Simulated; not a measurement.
# Simulated STM of Cr monolayer on V(100), started ferromagnetic, part 3 of 3

What would an STM show on Cr monolayer on V(100), started ferromagnetic at several biases?

Plane-wave DFT, PBE, built-in PAW (the session's first sound run).

So far. Step 2 (Relaxation): The work function of the upper face is 3.72 eV.

**3. Band densities for the images (continued)**

Level of this step: plane-wave DFT, PBE, built-in PAW; Tersoff-Hamann images.

Band density in the ca plane at fractional y = 0.000, with atoms of V and Cr within 0.2 Å of it.

Ten steps, logarithmic in the rise over the least value, from '0' (0.00 Å⁻³) to '9' (0.42 Å⁻³), each cell a mean:
```
11111237774333479852125897421000000000000000
11122235554333456643223564321000000000000000
12223333233333444443223333211000000000000000
23456543223555433345554332211000000000000000
24689853224787433236885322211000000000000000
24689863213797322227985222211000000000000000
23577653224676433346675322211000000000000000
12334432233444433344333332211000000000000000
11222333333333445543223443221000000000000000
11112236664333478752224776321000000000000000
11111127873233489852125997421000000000000000
```
Columns run along c (16.0 Å, from fractional 0.29 to 0.94 of the cell), rows up along a (4.3 Å). Atoms in or near the plane, at fractional coordinates: V at (0.35, 0.50), V at (0.41, 0.00), V at (0.47, 0.50), V at (0.53, 0.00), V at (0.59, 0.50), Cr at (0.64, 0.00).

Band density in the ca plane at fractional y = 0.000, with atoms of V and Cr within 0.2 Å of it.

Ten steps, logarithmic in the rise over the least value, from '0' (0.0 Å⁻³) to '9' (2.0 Å⁻³), each cell a mean:
```
11112237874223468742235897410000000000000000
11122235554333455542234665310000000000000000
11223333334433333333333333210000000000000000
12355543234565432334554322110000000000000000
13578753224787422236775322110000000000000000
13689853223797422226885222110000000000000000
12467643224676432235665322110000000000000000
12234433334444333333333332110000000000000000
11222334444333344433233444210000000000000000
11122246764333467642235786310000000000000000
11112237874222379842235997410000000000000000
```
Columns run along c (16.0 Å, from fractional 0.29 to 0.94 of the cell), rows up along a (4.3 Å). Atoms in or near the plane, at fractional coordinates: V at (0.35, 0.50), V at (0.41, 0.00), V at (0.47, 0.50), V at (0.53, 0.00), V at (0.59, 0.50), Cr at (0.64, 0.00).

By hand: a state at energy E under a flat barrier decays with κ = 0.512 √(barrier in eV) Å⁻¹. For the window at +0.3 V the mean barrier is 3.72 − (+0.15) = 3.57 eV, so κ = 0.97 Å⁻¹ for states at the zone centre; the fit gives 0.95 Å⁻¹. The two agree.

Over the biases and setpoints the corrugation runs from 0.0020 to 0.20 Å.

**4. Varying the input**

A run with a changed input: it repeats the earlier run that gave the images with kpoints.mp_grid.grid from [14, 14, 1] to [4, 4, 1]; its output block differs too.

The input, input.yaml:

```yaml
crystal:
  lattice:
    - [4.2709249584, 0.0, 0.0]
    - [0.0, 4.2709249584, 0.0]
    - [0.0, 0.0, 24.4670980392]
  atoms:
    - { symbol: V, position: [0.0, 0.5, 0.347405319] }
    - { symbol: V, position: [0.5, 0.0, 0.347405319] }
    - { symbol: V, position: [0.0, 0.0, 0.4091208522] }
    - { symbol: V, position: [0.5, 0.5, 0.4091208522] }
    - { symbol: V, position: [0.0, 0.5, 0.467828614] }
    - { symbol: V, position: [0.5, 0.0, 0.467828614] }
    - { symbol: V, position: [0.0, 0.0, 0.5295937279] }
    - { symbol: V, position: [0.5, 0.5, 0.5295937279] }
    - { symbol: V, position: [0.0, 0.5, 0.5917726428] }
    - { symbol: V, position: [0.5, 0.0, 0.5917726428] }
    - { symbol: Cr, position: [0.0, 0.0, 0.6440301779], spin: 3.0 }
    - { symbol: Cr, position: [0.5, 0.5, 0.6440301779], spin: 3.0 }
magnetization:
  spin_polarized: true
kpoints:
  mp_grid: { grid: [4, 4, 1] }
hamiltonian:
  xc: pbe
scf:
  occupations: { method: fermi_dirac, width: 0.05 }
  convergence: { dr2_threshold: 1.0e-09 }
  n_extra_bands: 25
efield:
  axis: 3
  dipole_correction: true
  ramp_position: 0.97
  ramp_width: 0.06
output:
  band_densities: [{ e_range: [-1.0, 0] }, { e_range: [0, 1.0] }]
  write_potential: true
  write_density: true
  volumetric_format: npy
```

Command:

```bash
$ dft run input.yaml --threads 4 --pin off --max-ram 6144MiB --backend cpu --events-out ev --progress --plain --runs-dir out
```

Numbers of over 12 decimals in the logs are rounded to 6 here.

The log of the run:

```text
[...]
Crystal: 12 atoms, lattice volume = 446.299 Å³
Basis set: ecut = 420 eV, 8665 PW (Γ)
Bands: 104, of which v1, the nominal top of the filled ones, is band 79 counted from 1 (78 counted from 0)
Symmetry: 16 space group operations
k-points: 6 of 16
[...]
Starting moments: Σ|m| = 6 μB on 2 of 12 sites
[...]
SCF iter   1: F=—  HF=-35877.871166 eV  |F-HF|=—  |Δ(HF+E_count)|=         —  Δρ=9.79e-2 (↑9.79e-2 ↓5.36e-2)  dr2=4.25e2  dr2_m=3.94e0  M=2.500 μB ∫|m|=3.276 μB  β_m=0.51  ethr=3.10e-3  p=0.000 e·Å  D=8.54e-7 V/Å  ΔV_dip=-0.00 eV  dr2_dipole=5.73e-2  V_vac-E_F(+/−)=9.04/9.04 eV  ⟨swp⟩=11.4  Hψ=6174  notcnv=0
[...]
SCF iter  26: F=-35873.297511 eV  HF=-35873.297511 eV  |F-HF|=5.68e-10  |Δ(HF+E_count)|=  1.96e-10  Δρ=1.56e-7 (↑1.56e-7 ↓1.19e-7)  dr2=4.48e-10  dr2_m=3.09e-11  M=2.380 μB ∫|m|=7.326 μB  ethr=1.00e-12  p=0.015 e·Å  D=6.08e-3 V/Å  ΔV_dip=-0.15 eV  dr2_dipole=5.17e-11  V_vac-E_F(+/−)=3.66/3.81 eV  ⟨swp⟩=14.8  Hψ=6115  notcnv=0
SCF 1 converged in 26 iterations: F = -35873.297511 eV  dr2 = 4.48e-10
[...]
Symmetry: 8 space group operations
[...]
SCF iter  16: F=-35873.406953 eV  HF=-35873.406953 eV  |F-HF|=1.16e-10  |Δ(HF+E_count)|=  5.82e-11  Δρ=3.57e-9 (↑3.57e-9 ↓3.34e-9)  dr2=1.43e-12  dr2_m=4.00e-15  M=3.150 μB ∫|m|=10.906 μB  ethr=1.00e-12  p=0.017 e·Å  D=6.94e-3 V/Å  ΔV_dip=-0.17 eV  dr2_dipole=2.74e-13  V_vac-E_F(+/−)=3.66/3.83 eV  ⟨swp⟩=1.0  Hψ=2544  notcnv=0
SCF 2 converged in 16 iterations: F = -35873.406953 eV  dr2 = 1.43e-12
[...]
SCF iter   2: F=-35873.406953 eV  HF=-35873.406953 eV  |F-HF|=8.73e-11  |Δ(HF+E_count)|=  1.46e-11  Δρ=2.46e-9 (↑2.46e-9 ↓2.40e-9)  dr2=8.09e-13  dr2_m=2.93e-16  M=3.150 μB ∫|m|=10.906 μB  ethr=1.00e-12  p=0.017 e·Å  D=6.94e-3 V/Å  ΔV_dip=-0.17 eV  dr2_dipole=1.62e-13  V_vac-E_F(+/−)=3.66/3.83 eV  ⟨swp⟩=8.9  Hψ=2654  notcnv=0
SCF 3 converged in 2 iterations: F = -35873.406953 eV  dr2 = 8.09e-13
[...]
SCF converged after 2 iterations
Stability not told: the SCF's own minimisation came to no verdict on its close; the lowest value that the minimisation read is 3.1e-1 (residual 3.2e-2): no lower mode is shown, and none is ruled out
Magnetization: 3.1501 μB (80.5750 up, 77.4250 down)
Absolute magnetization: 10.9735 μB (∫|ρ↑−ρ↓|, with the PAW one-centre terms)
[...]
Per-site moments (μB) at R_I (Å): [(-1.477480, 1.078851), (1.509407, 1.078851), (-0.00915903, 1.061614), (-0.00915903, 1.061614), (0.247867, 1.061614), (-0.159083, 1.061614), (-0.096814, 1.079140), (-0.096814, 1.079140), (-0.626230, 1.026702), (-0.657172, 1.026702), (2.079396, 1.026702), (2.079396, 1.026702)]
Free energy (F): -35873.406953 eV
[...]
Internal energy: -35873.256514 eV  (E = F + TS)
E sigma→0 (E₀):  -35873.331734 eV
Entropy (-TS):   -0.150440 eV (-12.537 meV/atom)
Fermi energy:    3.756790 eV
Dipole field:    D = 0.006939 V/Å  (p = 0.017114 e·Å, saw-weighted, corrected)
Work function:   Φ+ = 3.6588 eV   Φ− = 3.8286 eV
[...]
--- Band table (eV; the first three rows and the last of 12) ---
  k-point 0 ↑: bands = [... 75 lower, 3.5170, 3.6865, 3.6865, 3.7242, 4.1381, 4.1381, 4.1984, 4.2439, ... 21 higher]
  k-point 1 ↑: bands = [... 75 lower, 3.1712, 3.2239, 3.4314, 3.6136, 3.6490, 3.7535, 3.8873, 3.9193, ... 21 higher]
  k-point 2 ↑: bands = [... 75 lower, 2.9102, 2.9290, 3.0958, 3.1984, 3.2598, 3.3756, 3.3860, 3.7397, ... 21 higher]
  k-point 5 ↓: bands = [... 75 lower, 3.5417, 3.9444, 3.9832, 3.9832, 4.3424, 4.3919, 4.3919, 4.4496, ... 21 higher]
--- Band densities, each state counted as filled ---
  window                                       electrons  max residual (eV)  cut levels
  e_range: [-1, 0]                  11.250000 + 9.875000             2.4e-6           0
  e_range: [0, 1]                    7.312500 + 8.125000             2.2e-6           0
```

It took 8 min on 4 threads of Arm Neoverse N1, shared host; peak memory 1.9 GiB; 31 min of CPU time.

```
                                                 quantity  this run  earlier run  difference
                           work function, upper face (eV)     3.659        3.722      -0.063
                           work function, lower face (eV)     3.829        3.844      -0.015
                            dipole along the normal (e·Å)   0.01711      0.01233      0.0048
                                        total moment (μB)     3.150        2.555        0.59
                             decay constant at -1 V (Å⁻¹)     1.018        1.017      1.0e-4
               corrugation at -1 V, setpoint from 3 Å (Å)   0.02592      0.01894      0.0070
corrugation at -1 V, setpoint from 3 Å, polarised tip (Å)   0.05582      0.03077       0.025
                             decay constant at +1 V (Å⁻¹)    0.8992       0.9240      -0.025
               corrugation at +1 V, setpoint from 3 Å (Å)    0.1243       0.1463      -0.022
```

What moves beyond 0.01 in its unit (for the dipole 0.5 % and 5e-5 e·Å, for corrugations under 0.1 Å a tenth of their size): dipole along the normal (+0.00479 e·Å), total moment (+0.595 μB), corrugation at -1 V, setpoint from 3 Å, polarised tip (+0.0251 Å), work function, upper face (-0.0627 eV) and decay constant at +1 V (-0.0248 Å⁻¹), among others.

The change shows in the results, which are not taken further.

**5. A changed input**

An input spoilt on purpose, to show how the run answers: it repeats the earlier run that gave the images with efield.ramp_position from 0.97 to 0.474, and scf.max_iter set to 60; its output block differs too.

input.yaml: that of step 4 with these lines changed.

```diff
@@ -21,3 +21,3 @@
 kpoints:
-  mp_grid: { grid: [4, 4, 1] }
+  mp_grid: { grid: [14, 14, 1] }
 hamiltonian:
@@ -28,2 +28,3 @@
   n_extra_bands: 25
+  max_iter: 60
 efield:
@@ -31,3 +32,3 @@
   dipole_correction: true
-  ramp_position: 0.97
+  ramp_position: 0.474
   ramp_width: 0.06
```

The log of the run:

```text
scf.n_extra_bands = 25 over 79 filled bands (N_el = 158.0): the run solves 104 bands
Engine: dft, aarch64-unknown-linux-gnu
Pseudopotentials: kind: paw
Pseudopotential: V, paw, valence charge 13, recommended cutoff 420 eV (normal), V.paw
Pseudopotential: Cr, paw, valence charge 14, recommended cutoff 420 eV (normal), Cr.paw
Functional definition: PBE
  parameter kappa = 0.804
  parameter beta = 0.066725
  exchange = pbe_x(kappa = kappa, mu = beta*pi^2/3)
  correlation = pbe_c(beta = beta)
Crystal: 12 atoms, lattice volume = 446.299 Å³
Basis set: ecut = 420 eV, 8665 PW (Γ)
Bands: 104, of which v1, the nominal top of the filled ones, is band 79 counted from 1 (78 counted from 0)
Symmetry: 16 space group operations
k-points: 36 of 196
Non-local potential: V, projectors of the file, l = 0: 3, l = 1: 2, l = 2: 3, l = 3: 1
Non-local potential: Cr, projectors of the file, l = 0: 3, l = 1: 2, l = 2: 3, l = 3: 1
PAW form: soft (Blöchl's): semilocal exchange-correlation on the pseudo side does not see the compensation charge
PAW one-centre angular grid: V, 590 points (default); XC on 64 Gauss nodes
PAW one-centre angular grid: Cr, 590 points (default); XC on 64 Gauss nodes
Initial density: superposition of atomic densities (neutral atoms: chi_scale 0, normalization atom)
Starting moments: Σ|m| = 6 μB on 2 of 12 sites
Initial wavefunctions: pseudopotential atomic-orbital guess
Functional: x = pbe(κ = 0.804, μ = 0.219515), c = pbe(β = 0.066725)
Error: efield: ion 4 (V) at fractional coordinate 0.4678 along the field axis lies inside the sawtooth ramp with 2 of the planes that the density is read on at each end, [0.4629, 0.5451] — the ramp must sit in vacuum (an ion there feels the fictitious reversed slope); set or move the ramp (efield.ramp_position / ramp_width) or move the geometry
```

Run time: 0.57 s. Hardware: 4 threads; peak memory 1.3 GiB.

The program refused the input before any cycle.

The program's message: “Error: efield: ion 4 (V) at fractional coordinate 0.4678 along the field axis lies inside the sawtooth ramp with 2 of the planes that the density is read on at each end, [0.4629, 0.5451] — the ramp mu …”

The fault put into the input: the ramp among the atoms.

**6. Outcome**

- work function: 3.72 eV
- filled states, sample bias -0.3 V, setpoint the mean density at 3 Å: corrugation 0.0088 Å, too flat to name a site
- filled states, sample bias -0.3 V, setpoint the mean density at 4.5 Å: corrugation 0.0085 Å, too flat to name a site
- filled states, sample bias -1 V, setpoint the mean density at 3 Å: corrugation 0.019 Å, highest over V
- filled states, sample bias -1 V, setpoint the mean density at 4.5 Å: corrugation 0.016 Å, highest over V
- filled states, sample bias -2 V, setpoint the mean density at 3 Å: corrugation 0.025 Å, highest over V
- filled states, sample bias -2 V, setpoint the mean density at 4.5 Å: corrugation 0.020 Å, highest over V
- empty states, sample bias +0.3 V, setpoint the mean density at 3 Å: corrugation 0.037 Å, highest over Cr
- empty states, sample bias +0.3 V, setpoint the mean density at 4.5 Å: corrugation 0.0020 Å, too flat to name a site
- empty states, sample bias +1 V, setpoint the mean density at 3 Å: corrugation 0.15 Å, highest over Cr
- empty states, sample bias +1 V, setpoint the mean density at 4.5 Å: corrugation 0.026 Å, highest over Cr
- empty states, sample bias +2 V, setpoint the mean density at 3 Å: corrugation 0.20 Å, highest over Cr
- empty states, sample bias +2 V, setpoint the mean density at 4.5 Å: corrugation 0.045 Å, highest over Cr

What this shows: The bright spots lie over V in the filled states and over Cr in the empty states, with corrugations from 0.0020 to 0.20 Å. Between 3 and 5 Å the density falls as exp(−2κz) with κ from 0.89 to 1.06 Å⁻¹, so the current drops by a factor of 6.0 to 8.4 per ångström. A spin-polarised tip changes the corrugation; over all biases run the largest change is from 0.15 to 0.19 Å. The Tersoff-Hamann model takes an s-wave tip and leaves out forces between tip and sample. The in-plane cell was held at the value typed in, not relaxed. The magnetic order is the one reached from the typed start; other orders were not compared.

[Logs are printed without paths, hosts, clocks, repeated set-up lines and the standing remarks that a program may print on its own settings, such as how far it seeks lower states.]

[Hosts, paths, dates, database ids (printed as entryN), source tags and the programs' standing remarks are cut or masked in the printed files.]
